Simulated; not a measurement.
# AlAs wire along [110], 10 atoms a period, H-terminated: bands under strain, part 2 of 3

What gap, if any, does the AlAs wire along [110], 10 atoms a period, H-terminated have, and how does it change under strain?

DFT PBE, plane waves, PAW; relaxation of a wire's period (the session's first sound run).

So far. Step 2 (Relaxing the period): The cell's length comes to 4.231 Å with spin left out.

### Step 3. The wire at its relaxed period

This step: DFT PBE, plane waves, PAW; bands of a perfect wire.

At the relaxed period the bands are computed along the axis; those that cross an energy going forward count the channels that a perfect wire would open there.

input.yaml reads:

```yaml
crystal:
  lattice:
    - [15.764, 0.0, 0.0]
    - [0.0, 15.441, 0.0]
    - [0.0, 0.0, 4.2306647568]
  atoms:
    - { symbol: H, position: [0.297742098, 0.34475175, 0.0] }
    - { symbol: Al, position: [0.365614003, 0.4207918, 0.0] }
    - { symbol: As, position: [0.630704158, 0.316222831, 0.0] }
    - { symbol: H, position: [0.681922709, 0.232428057, 0.0] }
    - { symbol: Al, position: [0.740969542, 0.434911524, 0.0] }
    - { symbol: H, position: [0.223545006, 0.568984164, 0.265832791] }
    - { symbol: H, position: [0.793194653, 0.440389208, 0.312896049] }
    - { symbol: As, position: [0.448784066, 0.691273105, 0.5] }
    - { symbol: As, position: [0.450907811, 0.431706881, 0.5] }
    - { symbol: H, position: [0.489086662, 0.213051973, 0.5] }
    - { symbol: H, position: [0.506875156, 0.770048431, 0.5] }
    - { symbol: Al, position: [0.544949803, 0.299266343, 0.5] }
    - { symbol: Al, position: [0.543394405, 0.560483001, 0.5] }
    - { symbol: H, position: [0.793194653, 0.440389208, 0.687103951] }
    - { symbol: H, position: [0.223545006, 0.568984164, 0.734167209] }
    - { symbol: As, position: [0.288066641, 0.565744537, 0.0] }
    - { symbol: H, position: [0.302503697, 0.791961077, 0.0] }
    - { symbol: Al, position: [0.363293228, 0.709867829, 0.0] }
    - { symbol: As, position: [0.6287286, 0.55553315, 0.0] }
    - { symbol: H, position: [0.674814651, 0.642400818, 0.0] }
kpoints:
  mp_grid: { grid: [1, 1, 19] }
  band_path: { path: ["Γ", Z], npoints: 90 }
scf:
  occupations: { method: fermi_dirac, width: 0.05 }
hamiltonian:
  xc: pbe
output:
  dos: { e_range: [-5, 4] }
  write_potential: true
  write_density: true
  volumetric_format: npy
```

Run with:

```
dft run input.yaml --threads 4 --pin off --max-ram 16384MiB --backend cpu --events-out ev --progress --plain --runs-dir out
```

Numbers of over 12 decimals in the logs are rounded to 6 here.

The log of the run:

```text
[...]
Crystal: 20 atoms, lattice volume = 1029.794 Å³
Basis set: ecut = 420 eV, 20113 PW (Γ)
Bands: 70, of which v1, the nominal top of the filled ones, is band 50 counted from 1 (49 counted from 0)
Symmetry: 2 space group operations
[...]
k-points: 10 of 19
[...]
SCF iter   1: F=—  HF=-27127.444052 eV  |F-HF|=—  |Δ(HF+E_count)|=         —  Δρ=2.47e-3  dr2=3.65e-1  ethr=1.77e-3  ⟨swp⟩=7.5  Hψ=3313  notcnv=0  defer=29
[...]
SCF iter   8: F=-27127.349570 eV  HF=-27127.349570 eV  |F-HF|=2.75e-8  |Δ(HF+E_count)|=   5.12e-7  Δρ=1.63e-6  dr2=5.06e-8  ethr=1.00e-10  ⟨swp⟩=14.5  Hψ=3475  notcnv=0
SCF 1 converged in 8 iterations: F = -27127.349570 eV  dr2 = 5.06e-8
[...]
NSCF: frozen V_eff on 91 k-points
WARN: The output density's exchange-correlation potential varies sharply where the density is thin. Do not read a vacuum level from v_tot or v_xc, or from such a field of the output density. On a cell that repeats whose density bears no net charge and no dipole along the vacuum's axis use v_es (v_loc + v_h of the components); under efield.dipole_correction with no amplitude use v_es + v_field, which holds any externa [...]
SCF converged after 8 iterations
Free energy (F): -27127.349570 eV
[...]
Internal energy: -27127.349566 eV  (E = F + TS)
E sigma→0 (E₀):  -27127.349568 eV
Entropy (-TS):   -0.000004 eV (-0.000 meV/atom)
Fermi energy:    -1.088854 eV
[...]
--- Band table (eV; the first three rows and the last of 10) ---
  k-point 0: bands = [... 46 lower, -3.5181, -3.4115, -3.2232, -1.6277, -0.5537, -0.4667, -0.1572, 0.0415, ... 16 higher]
  k-point 1: bands = [... 46 lower, -3.5309, -3.4151, -3.3003, -1.7061, -0.4154, -0.3236, -0.0108, 0.1465, ... 16 higher]
  k-point 2: bands = [... 46 lower, -3.5786, -3.4938, -3.3992, -1.9077, -0.0439, 0.0420, 0.3585, 0.3949, ... 16 higher]
  k-point 9: bands = [... 46 lower, -4.0281, -3.9430, -3.8269, -3.2607, -0.1868, 0.4022, 0.5437, 0.8686, ... 16 higher]
```

Wall time 2.3 min (4 threads of Arm Neoverse V1, shared host); peak memory 3.8 GiB; 9.2 min of CPU time.

Numbers from this step:

| Item | Value |
| --- | --- |
| band gap | 1.074 eV |

The electronic bands at the labelled points (eV, zero at the Fermi level; v1 is the highest filled band, c1 the lowest empty one):

```tsv
point	v4	v3	v2	v1	c1	c2	c3	c4
Γ	-2.43	-2.32	-2.13	-0.54	0.54	0.62	0.93	1.13
halfway	-2.81	-2.62	-2.47	-1.54	1.43	1.76	1.90	2.12
Z	-2.94	-2.85	-2.75	-2.18	0.90	1.48	1.63	1.96
```

The gap is 1.07 eV, with spin left out.

The path shows a direct gap of 1.07 eV (valence top at Γ, conduction bottom at Γ).

### Step 4. At a strained period, period over the relaxed period 0.96, k-mesh 1×1×15

This step: DFT PBE, plane waves, PAW; relaxation at a fixed period.

The period is set to 0.96 times the relaxed one and the atoms relax within it: strain changes bond lengths and angles, which shifts the bands against each other. Against the first PBE run of this kind, the mesh along the wire has 15 points against 19.

input.yaml, as its differences from that of step 3:

```diff
@@ -4,3 +4,3 @@
     - [0.0, 15.441, 0.0]
-    - [0.0, 0.0, 4.2306647568]
+    - [0.0, 0.0, 4.0614381666]
   atoms:
@@ -27,3 +27,3 @@
 kpoints:
-  mp_grid: { grid: [1, 1, 19] }
+  mp_grid: { grid: [1, 1, 15] }
   band_path: { path: ["Γ", Z], npoints: 90 }
@@ -33,6 +33,6 @@
   xc: pbe
+relax:
+  max_steps: 40
+  f_tol: 0.02
 output:
-  dos: { e_range: [-5, 4] }
-  write_potential: true
-  write_density: true
-  volumetric_format: npy
+  stress: true
```

The log of the run:

```text
Warning: output.stress: scf.convergence.dr2_threshold = 1e-7 eV (the SCF's general default) is looser than the 2e-9 eV advised for a printed stress (1e-10 eV for each atom of the cell: 20). What an SCF threshold leaves in a stress goes as its square root, and in the free energy as the threshold itself, and one threshold admits the most on a small cell: [figures from the program's tests cut] Every solve of this run an [...]
[...]
Crystal: 20 atoms, lattice volume = 988.602 Å³
Basis set: ecut = 420 eV, 19339 PW (Γ), exchange–correlation on 216×216×60 points (8 copies of the dense FFT grid, shifted against one another)
Bands: 70, of which v1, the nominal top of the filled ones, is band 50 counted from 1 (49 counted from 0)
Symmetry: 2 space group operations
[...]
k-points: 8 of 15
[...]
SCF iter   1: F=—  HF=-27127.204847 eV  |F-HF|=—  |Δ(HF+E_count)|=         —  Δρ=2.50e-3  dr2=3.61e-1  ethr=1.77e-3  ⟨swp⟩=7.6  Hψ=2691  notcnv=0  defer=21
[...]
SCF iter   6: F=-27127.115442 eV  HF=-27127.115440 eV  |F-HF|=1.87e-6  |Δ(HF+E_count)|=   2.84e-5  Δρ=1.51e-5  dr2=3.43e-6  ethr=1.00e-8  ⟨swp⟩=5.0  Hψ=1669  notcnv=0
SCF 1 converged in 6 iterations: F = -27127.115442 eV  dr2 = 3.43e-6
[...]
relax step   1: F+E_penalty+E_count = -27127.11544203 eV  Δ(F+E_penalty+E_count) = +0.000e0 eV  max|allowed force component| = 6.459e-1 eV/Å  Δτ_max = 0.0000 Å  (6 SCF iters, dr2 threshold 1.00e-5 eV, accepted)
[...]
SCF iter   5: F=-27127.197774 eV  HF=-27127.197777 eV  |F-HF|=3.66e-6  |Δ(HF+E_count)|=   1.28e-5  Δρ=2.84e-5  dr2=1.40e-5  ethr=2.61e-8  ⟨swp⟩=3.0  Hψ=1924  notcnv=0
SCF 2 converged in 5 iterations: F = -27127.197774 eV  dr2 = 1.40e-5
relax step   2: F+E_penalty+E_count = -27127.19777375 eV  Δ(F+E_penalty+E_count) = -8.233e-2 eV  max|allowed force component| = 2.845e-1 eV/Å  Δτ_max = 0.0730 Å  (5 SCF iters, dr2 threshold 2.61e-5 eV, accepted)
SCF iter   1: F=—  HF=-27127.203500 eV  |F-HF|=—  |Δ(HF+E_count)|=         —  Δρ=7.46e-4  dr2=4.36e-3  ethr=5.37e-5  ⟨swp⟩=3.1  Hψ=1062  notcnv=0  defer=85
[...]
SCF iter   5: F=-27127.202715 eV  HF=-27127.202715 eV  |F-HF|=1.38e-7  |Δ(HF+E_count)|=   3.29e-7  Δρ=5.36e-6  dr2=5.42e-7  ethr=5.06e-9  ⟨swp⟩=4.0  Hψ=1592  notcnv=0
SCF 3 converged in 5 iterations: F = -27127.202715 eV  dr2 = 5.42e-7
relax step   3: F+E_penalty+E_count = -27127.20271495 eV  Δ(F+E_penalty+E_count) = -4.941e-3 eV  max|allowed force component| = 2.989e-2 eV/Å  Δτ_max = 0.0214 Å  (5 SCF iters, dr2 threshold 5.06e-6 eV, accepted)
SCF iter   1: F=—  HF=-27127.203114 eV  |F-HF|=—  |Δ(HF+E_count)|=         —  Δρ=3.13e-4  dr2=8.43e-4  ethr=7.84e-6  ⟨swp⟩=2.2  Hψ=999  notcnv=0  defer=80
[...]
SCF iter   6: F=-27127.203036 eV  HF=-27127.203036 eV  |F-HF|=6.04e-10  |Δ(HF+E_count)|=   7.23e-9  Δρ=7.26e-7  dr2=9.26e-9  ethr=1.00e-10  ⟨swp⟩=4.0  Hψ=1588  notcnv=0
SCF 4 converged in 6 iterations: F = -27127.203036 eV  dr2 = 9.26e-9
relax step   4: F+E_penalty+E_count = -27127.20303584 eV  Δ(F+E_penalty+E_count) = -3.209e-4 eV  max|allowed force component| = 6.137e-3 eV/Å  Δτ_max = 0.0081 Å  (6 SCF iters, accepted)
[...]
the band table was solved once a step of the walk had ended and its energy, with any forces and stress, was formed, with the checks that follow a solve (3304 applications of the Hamiltonian). They found nothing against the state; the energy, forces and stress were not computed again (output.eigenvalues in the input reference)
[...]
SCF converged after 6 iterations
Free energy (F): -27127.203036 eV
[...]
Internal energy: -27127.202988 eV  (E = F + TS)
E sigma→0 (E₀):  -27127.203012 eV
Entropy (-TS):   -0.000048 eV (-0.002 meV/atom)
Fermi energy:    -0.674306 eV
[...]
--- Forces (eV/Å), atoms counted from 1 ---
  atom   1  H      0.00077397    -0.00038876     0.00000000
  atom   2  Al    -0.00059157    -0.00009560     0.00000000
  atom   3  As     0.00023615     0.00143757     0.00000000
  atom   4  H      0.00110665     0.00521604     0.00000000
  atom   5  Al     0.00613697     0.00405844     0.00000000
  atom   6  H      0.00506206    -0.00163756    -0.00136649
  atom   7  H     -0.00073603     0.00066651    -0.00241629
  atom   8  As    -0.00091720    -0.00067112     0.00000000
  atom   9  As     0.00276210    -0.00181987     0.00000000
  atom  10  H     -0.00089758    -0.00148314     0.00000000
  atom  11  H     -0.00194789    -0.00248613     0.00000000
  atom  12  Al    -0.00054725    -0.00057134     0.00000000
  atom  13  Al    -0.00134102    -0.00078036     0.00000000
  atom  14  H     -0.00073603     0.00066651     0.00241629
  atom  15  H      0.00506206    -0.00163756     0.00136649
  atom  16  As    -0.00579075     0.00358125     0.00000000
  atom  17  H     -0.00164853    -0.00001965     0.00000000
  atom  18  Al    -0.00511258     0.00214096     0.00000000
  atom  19  As     0.00242021    -0.00394004     0.00000000
  atom  20  H     -0.00329250    -0.00216431     0.00000000
  max |Σ_I F_I| component: 7.19e-5 eV/Å
--- Stress (GPa, compression-positive) ---
       -0.006537      -0.003828       0.000000
       -0.003827      -0.011728       0.000000
        0.000000       0.000000       1.162695
  P = ⅓ Tr σ = 0.3815 GPa (3.815 kbar)
--- Band table (eV; the first three rows and the last of 8) ---
  k-point 0: bands = [... 46 lower, -3.4441, -3.1405, -2.8467, -1.0732, -0.0968, -0.0071, 0.2994, 0.3527, ... 16 higher]
  k-point 1: bands = [... 46 lower, -3.4521, -3.3062, -3.0223, -1.2304, 0.1184, 0.2159, 0.4692, 0.5802, ... 16 higher]
  k-point 2: bands = [... 46 lower, -3.5756, -3.4588, -3.3579, -1.6051, 0.4981, 0.6378, 0.8966, 0.9439, ... 16 higher]
  k-point 7: bands = [... 46 lower, -4.0535, -3.8480, -3.7914, -3.1330, -0.2364, 0.4174, 0.5673, 0.9198, ... 16 higher]
--- Relaxed structure (4 steps of the walk, 4 accepted, 0 SCFs on fresh bases) ---
  F+E_penalty+E_count = -27127.20303584 eV   max|allowed force component| = 6.137e-3 eV/Å
  atoms:
    - { symbol: H, position: [0.292805, 0.346562, 0.0] }
    - { symbol: Al, position: [0.362422, 0.420957, 0.0] }
    - { symbol: As, position: [0.634129, 0.315168, 0.0] }
    - { symbol: H, position: [0.685174, 0.231355, 0.0] }
    - { symbol: Al, position: [0.743737, 0.434243, 0.0] }
    - { symbol: H, position: [0.220228, 0.569813, 0.274678] }
    - { symbol: H, position: [0.798224, 0.439741, 0.317040] }
    - { symbol: As, position: [0.449232, 0.691487, 0.5] }
    - { symbol: As, position: [0.451814, 0.430981, 0.5] }
    - { symbol: H, position: [0.486942, 0.212641, 0.5] }
    - { symbol: H, position: [0.506959, 0.770445, 0.5] }
    - { symbol: Al, position: [0.544514, 0.297526, 0.5] }
    - { symbol: Al, position: [0.543136, 0.560402, 0.5] }
    - { symbol: H, position: [0.798224, 0.439741, 0.682960] }
    - { symbol: H, position: [0.220228, 0.569813, 0.725322] }
    - { symbol: As, position: [0.285345, 0.566667, 0.0] }
    - { symbol: H, position: [0.298813, 0.792801, 0.0] }
    - { symbol: Al, position: [0.360025, 0.711077, 0.0] }
    - { symbol: As, position: [0.632380, 0.555268, 0.0] }
    - { symbol: H, position: [0.677507, 0.642501, 0.0] }
```

Run time: 2.6 min. Hardware: 4 threads; peak memory 3.8 GiB; 10 min of CPU time.

Step by step:

```tsv
step	energy less that of the first step (eV)	largest force component (eV/Å)
1	0.0000	0.6459
2	-0.0823	0.2845
3	-0.0873	0.0299
4	-0.0876	0.0061
```

Forces are held to the 2 operations that the run works with; a distortion that breaks them can't arise in this run.

The atoms that moved most (Å):

```tsv
atom	dx	dy	dz	length
H1	-0.078	0.028	0.000	0.083
H7	0.079	-0.010	0.017	0.082
H14	0.079	-0.010	-0.017	0.082
H15	-0.052	0.013	-0.036	0.065
H6	-0.052	0.013	0.036	0.065
H17	-0.058	0.013	0.000	0.060
As19	0.058	-0.004	0.000	0.058
As3	0.054	-0.016	0.000	0.056
```

Final coordinates:

```xyz
20
Lattice="15.7640 0.0000 0.0000 0.0000 15.4410 0.0000 0.0000 0.0000 4.0614" Properties=species:S:1:pos:R:3
H     4.6158    5.3513    0.0000
Al    5.7132    6.5000    0.0000
As    9.9964    4.8665    0.0000
H    10.8011    3.5724    0.0000
Al   11.7243    6.7051    0.0000
H     3.4717    8.7985    1.1156
H    12.5832    6.7900    1.2876
As    7.0817   10.6773    2.0307
As    7.1224    6.6548    2.0307
H     7.6761    3.2834    2.0307
H     7.9917   11.8964    2.0307
Al    8.5837    4.5941    2.0307
Al    8.5620    8.6532    2.0307
H    12.5832    6.7900    2.7738
H     3.4717    8.7985    2.9459
As    4.4982    8.7499    0.0000
H     4.7105   12.2416    0.0000
Al    5.6754   10.9797    0.0000
As    9.9688    8.5739    0.0000
H    10.6802    9.9209    0.0000
```

Numbers from this step:

- band gap: 0.8246 eV

The electronic bands at the labelled points (eV, zero at the Fermi level; v1 is the highest filled band, c1 the lowest empty one):

```tsv
point	v4	v3	v2	v1	c1	c2	c3	c4
Γ	-2.77	-2.47	-2.17	-0.40	0.58	0.67	0.97	1.03
halfway	-3.15	-2.97	-2.87	-1.69	1.09	1.46	1.56	1.79
Z	-3.39	-3.16	-3.14	-2.47	0.43	1.08	1.24	1.61
```

The gap is 0.825 eV, against 1.07 eV under PBE at the relaxed period.

### Step 5. Strain along the wire, period over the relaxed period 0.98, k-mesh 1×1×15

The period is set to 0.98 times the relaxed one and the atoms relax within it: strain changes bond lengths and angles, which shifts the bands against each other. Against the first PBE run of this kind, the mesh along the wire has 15 points against 19.

The cell differs from the one that the last finished run ended in (c 4.061 → 4.146 Å).

input.yaml, as its differences from that of step 4:

```diff
@@ -4,3 +4,3 @@
     - [0.0, 15.441, 0.0]
-    - [0.0, 0.0, 4.0614381666]
+    - [0.0, 0.0, 4.1460514617]
   atoms:
```

The log of the run:

```text
[...]
Crystal: 20 atoms, lattice volume = 1009.198 Å³
Basis set: ecut = 420 eV, 19687 PW (Γ), exchange–correlation on 216×216×60 points (8 copies of the dense FFT grid, shifted against one another)
Bands: 70, of which v1, the nominal top of the filled ones, is band 50 counted from 1 (49 counted from 0)
Symmetry: 2 space group operations
[...]
- { symbol: Al, position: [0.543089, 0.560425, 0.500000] }
    - { symbol: H, position: [0.795595, 0.440077, 0.684813] }
    - { symbol: H, position: [0.221959, 0.569630, 0.729953] }
    - { symbol: As, position: [0.286830, 0.566412, 0] }
    - { symbol: H, position: [0.300469, 0.792628, 0] }
    - { symbol: Al, position: [0.361573, 0.710819, 0] }
    - { symbol: As, position: [0.630343, 0.555269, 0] }
    - { symbol: H, position: [0.676018, 0.642233, 0] }
[key lines of the parts left out:]
SCF converged after 2 iterations
Free energy (F): -27127.313060 eV
Fermi energy:    -0.851026 eV
P = ⅓ Tr σ = 0.1826 GPa (1.826 kbar)
```

Run time: 2.5 min. Hardware: 4 threads; peak memory 3.9 GiB; 9.9 min of CPU time.

Step by step:

```tsv
step	energy less that of the first step (eV)	largest force component (eV/Å)
1	0.0000	0.3183
2	-0.0195	0.1433
3	-0.0210	0.0135
4	-0.0210	0.0137
```

The run keeps the 2 symmetry operations that it works with, so distortions that break them were not tested.

The atoms that moved most (Å):

```tsv
atom	dx	dy	dz	length
H1	-0.039	0.016	0.000	0.042
H14	0.038	-0.005	-0.009	0.039
H7	0.038	-0.005	0.009	0.039
H17	-0.032	0.010	0.000	0.034
H4	0.033	-0.005	0.000	0.034
H15	-0.025	0.010	-0.017	0.032
H6	-0.025	0.010	0.017	0.032
Al18	-0.027	0.015	0.000	0.031
```

The relaxed structure:

```xyz
20
Lattice="15.7640 0.0000 0.0000 0.0000 15.4410 0.0000 0.0000 0.0000 4.1461" Properties=species:S:1:pos:R:3
H     4.6544    5.3394    0.0000
Al    5.7401    6.4991    0.0000
As    9.9710    4.8735    0.0000
H    10.7829    3.5835    0.0000
Al   11.7030    6.7110    0.0000
H     3.4990    8.7957    1.1196
H    12.5418    6.7952    1.3068
As    7.0747   10.6749    2.0730
As    7.1180    6.6558    2.0730
H     7.6932    3.2824    2.0730
H     7.9911   11.8897    2.0730
Al    8.5887    4.6015    2.0730
Al    8.5613    8.6535    2.0730
H    12.5418    6.7952    2.8393
H     3.4990    8.7957    3.0264
As    4.5216    8.7460    0.0000
H     4.7366   12.2390    0.0000
Al    5.6998   10.9758    0.0000
As    9.9367    8.5739    0.0000
H    10.6567    9.9167    0.0000
```

The gap is 1.05 eV, against 1.07 eV under PBE at the relaxed period.

### Step 6. Strain along the wire, period over the relaxed period 1.02, k-mesh 1×1×14

The period is set to 1.02 times the relaxed one and the atoms relax within it: strain changes bond lengths and angles, which shifts the bands against each other. Against the first PBE run of this kind, the mesh along the wire has 14 points against 19.

The cell differs from the one that the last finished run ended in (c 4.146 → 4.315 Å).

input.yaml, as its differences from that of step 5:

```diff
@@ -4,3 +4,3 @@
     - [0.0, 15.441, 0.0]
-    - [0.0, 0.0, 4.1460514617]
+    - [0.0, 0.0, 4.315278052]
   atoms:
@@ -27,3 +27,3 @@
 kpoints:
-  mp_grid: { grid: [1, 1, 15] }
+  mp_grid: { grid: [1, 1, 14] }
   band_path: { path: ["Γ", Z], npoints: 90 }
```

The log of the run:

```text
[...]
Crystal: 20 atoms, lattice volume = 1050.390 Å³
Basis set: ecut = 420 eV, 20537 PW (Γ), exchange–correlation on 216×216×60 points (8 copies of the dense FFT grid, shifted against one another)
Bands: 70, of which v1, the nominal top of the filled ones, is band 50 counted from 1 (49 counted from 0)
Symmetry: 2 space group operations
[...]
- { symbol: Al, position: [0.542790, 0.560284, 0.5] }
    - { symbol: H, position: [0.790108, 0.441130, 0.689947] }
    - { symbol: H, position: [0.225661, 0.568776, 0.738661] }
    - { symbol: As, position: [0.290107, 0.565672, 0] }
    - { symbol: H, position: [0.304461, 0.792114, 0] }
    - { symbol: Al, position: [0.364994, 0.709881, 0] }
    - { symbol: As, position: [0.626077, 0.555873, 0] }
    - { symbol: H, position: [0.672734, 0.642371, 0] }
[key lines of the parts left out:]
SCF converged after 5 iterations
Free energy (F): -27127.321966 eV
Fermi energy:    -1.322942 eV
P = ⅓ Tr σ = -0.1550 GPa (-1.550 kbar)
```

Wall time 2.7 min (4 threads); peak memory 4 GiB; 10 min of CPU time.

Step by step:

```tsv
step	energy less that of the first step (eV)	largest force component (eV/Å)
1	0.0000	0.2432
2	-0.0164	0.1356
3	-0.0196	0.0204
4	-0.0198	0.0052
```

The run keeps the 2 symmetry operations that it works with, so distortions that break them were not tested.

The atoms that moved most (Å):

```tsv
atom	dx	dy	dz	length
H14	-0.049	0.011	0.012	0.051
H7	-0.049	0.011	-0.012	0.051
As19	-0.042	0.005	0.000	0.042
H6	0.033	-0.003	-0.019	0.039
H15	0.033	-0.003	0.019	0.039
Al5	-0.034	0.011	0.000	0.036
H20	-0.033	0.000	0.000	0.033
As16	0.032	-0.001	0.000	0.032
```

Final coordinates:

```xyz
20
Lattice="15.7640 0.0000 0.0000 0.0000 15.4410 0.0000 0.0000 0.0000 4.3153" Properties=species:S:1:pos:R:3
H     4.7214    5.3190    0.0000
Al    5.7917    6.4924    0.0000
As    9.9173    4.8827    0.0000
H    10.7476    3.6034    0.0000
Al   11.6463    6.7268    0.0000
H     3.5573    8.7825    1.1277
H    12.4553    6.8115    1.3380
As    7.0681   10.6738    2.1576
As    7.1066    6.6559    2.1576
H     7.7285    3.2817    2.1576
H     8.0034   11.8752    2.1576
Al    8.5976    4.6183    2.1576
Al    8.5565    8.6513    2.1576
H    12.4553    6.8115    2.9773
H     3.5573    8.7825    3.1875
As    4.5733    8.7345    0.0000
H     4.7995   12.2310    0.0000
Al    5.7538   10.9613    0.0000
As    9.8695    8.5832    0.0000
H    10.6050    9.9189    0.0000
```

The gap is 1.09 eV, against 1.07 eV under PBE at the relaxed period.

(Part 2 of 3 ends here.)

[Logs are printed without paths, hosts, clocks, repeated set-up lines and the standing remarks that a program may print on its own settings, such as how far it seeks lower states.]

[Hosts, paths, dates, database ids (printed as entryN), source tags and the programs' standing remarks are cut or masked in the printed files.]
